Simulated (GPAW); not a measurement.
Some values are withheld and marked by numbers in brackets.

**Screening of a field by 1T-SnSTe monolayer**

The cell holds 3 atoms: 1 Te, 1 Sn and 1 S. Its edges and angles: a = 3.883 Å, b = 3.883 Å, c = 19.316 Å, α = 90.0°, β = 90.0°, γ = 120.0°. Vacuum lies along c.

```
Te Sn S
1.0
     3.88310    0.00000    0.00000
    -1.94155    3.36287    0.00000
     0.00000    0.00000   19.31570
Te Sn S
1 1 1
Direct
  0.66667 0.33333 0.41417
  0.00000 0.00000 0.51230
  0.33333 0.66666 0.58583
```

* method: GPAW, PAW setups; slab in vacuum (and 2 further levels or steps)
* program: GPAW 26.7.0
* settings of one run: mode pw, cutoff 400 eV, PBE, k mesh (9, 9), fermi-dirac smearing, smearing width 0.05 eV, nbands 200, dipole on, probe 5.8 Å, vac 8 Å
* cost: 10 runs, 22 min in all on 1 thread of Arm Neoverse V1, shared host (the runs of this entry)
* notes: The relaxation of atoms and cell ran in a fully periodic cell without the dipole layer, so the atoms of this polar layer felt a small spurious field. The layer’s cell and atoms come from the relaxation; spin-orbit coupling and temperature are left out.
* work function, upper and lower face: 5.513 and 4.815 eV
* dipole along the normal: -0.0507 e Å
* induced dipole per field: [1]
* out-of-plane polarisability per area, α/(ε0 A): 5.53 Å

**Question.** What are the withheld values?

[1] induced dipole per field (1T-SnSTe monolayer): 0.399 e Å per V/Å. The field induces 0.399 e Å per V/Å, a polarisable thickness α/(ε0 A) of 5.53 Å beside 3.32 Å between the outermost nuclei. A perfect conductor would give the distance between its two image planes; a dielectric of thickness t gives t(1 - 1/ε).

[Logs are printed without paths, hosts, clocks, repeated set-up lines and the standing remarks that a program may print on its own settings, such as how far it seeks lower states.]

[Hosts, paths, dates, database ids (printed as entryN), source tags and the programs' standing remarks are cut or masked in the printed files.]
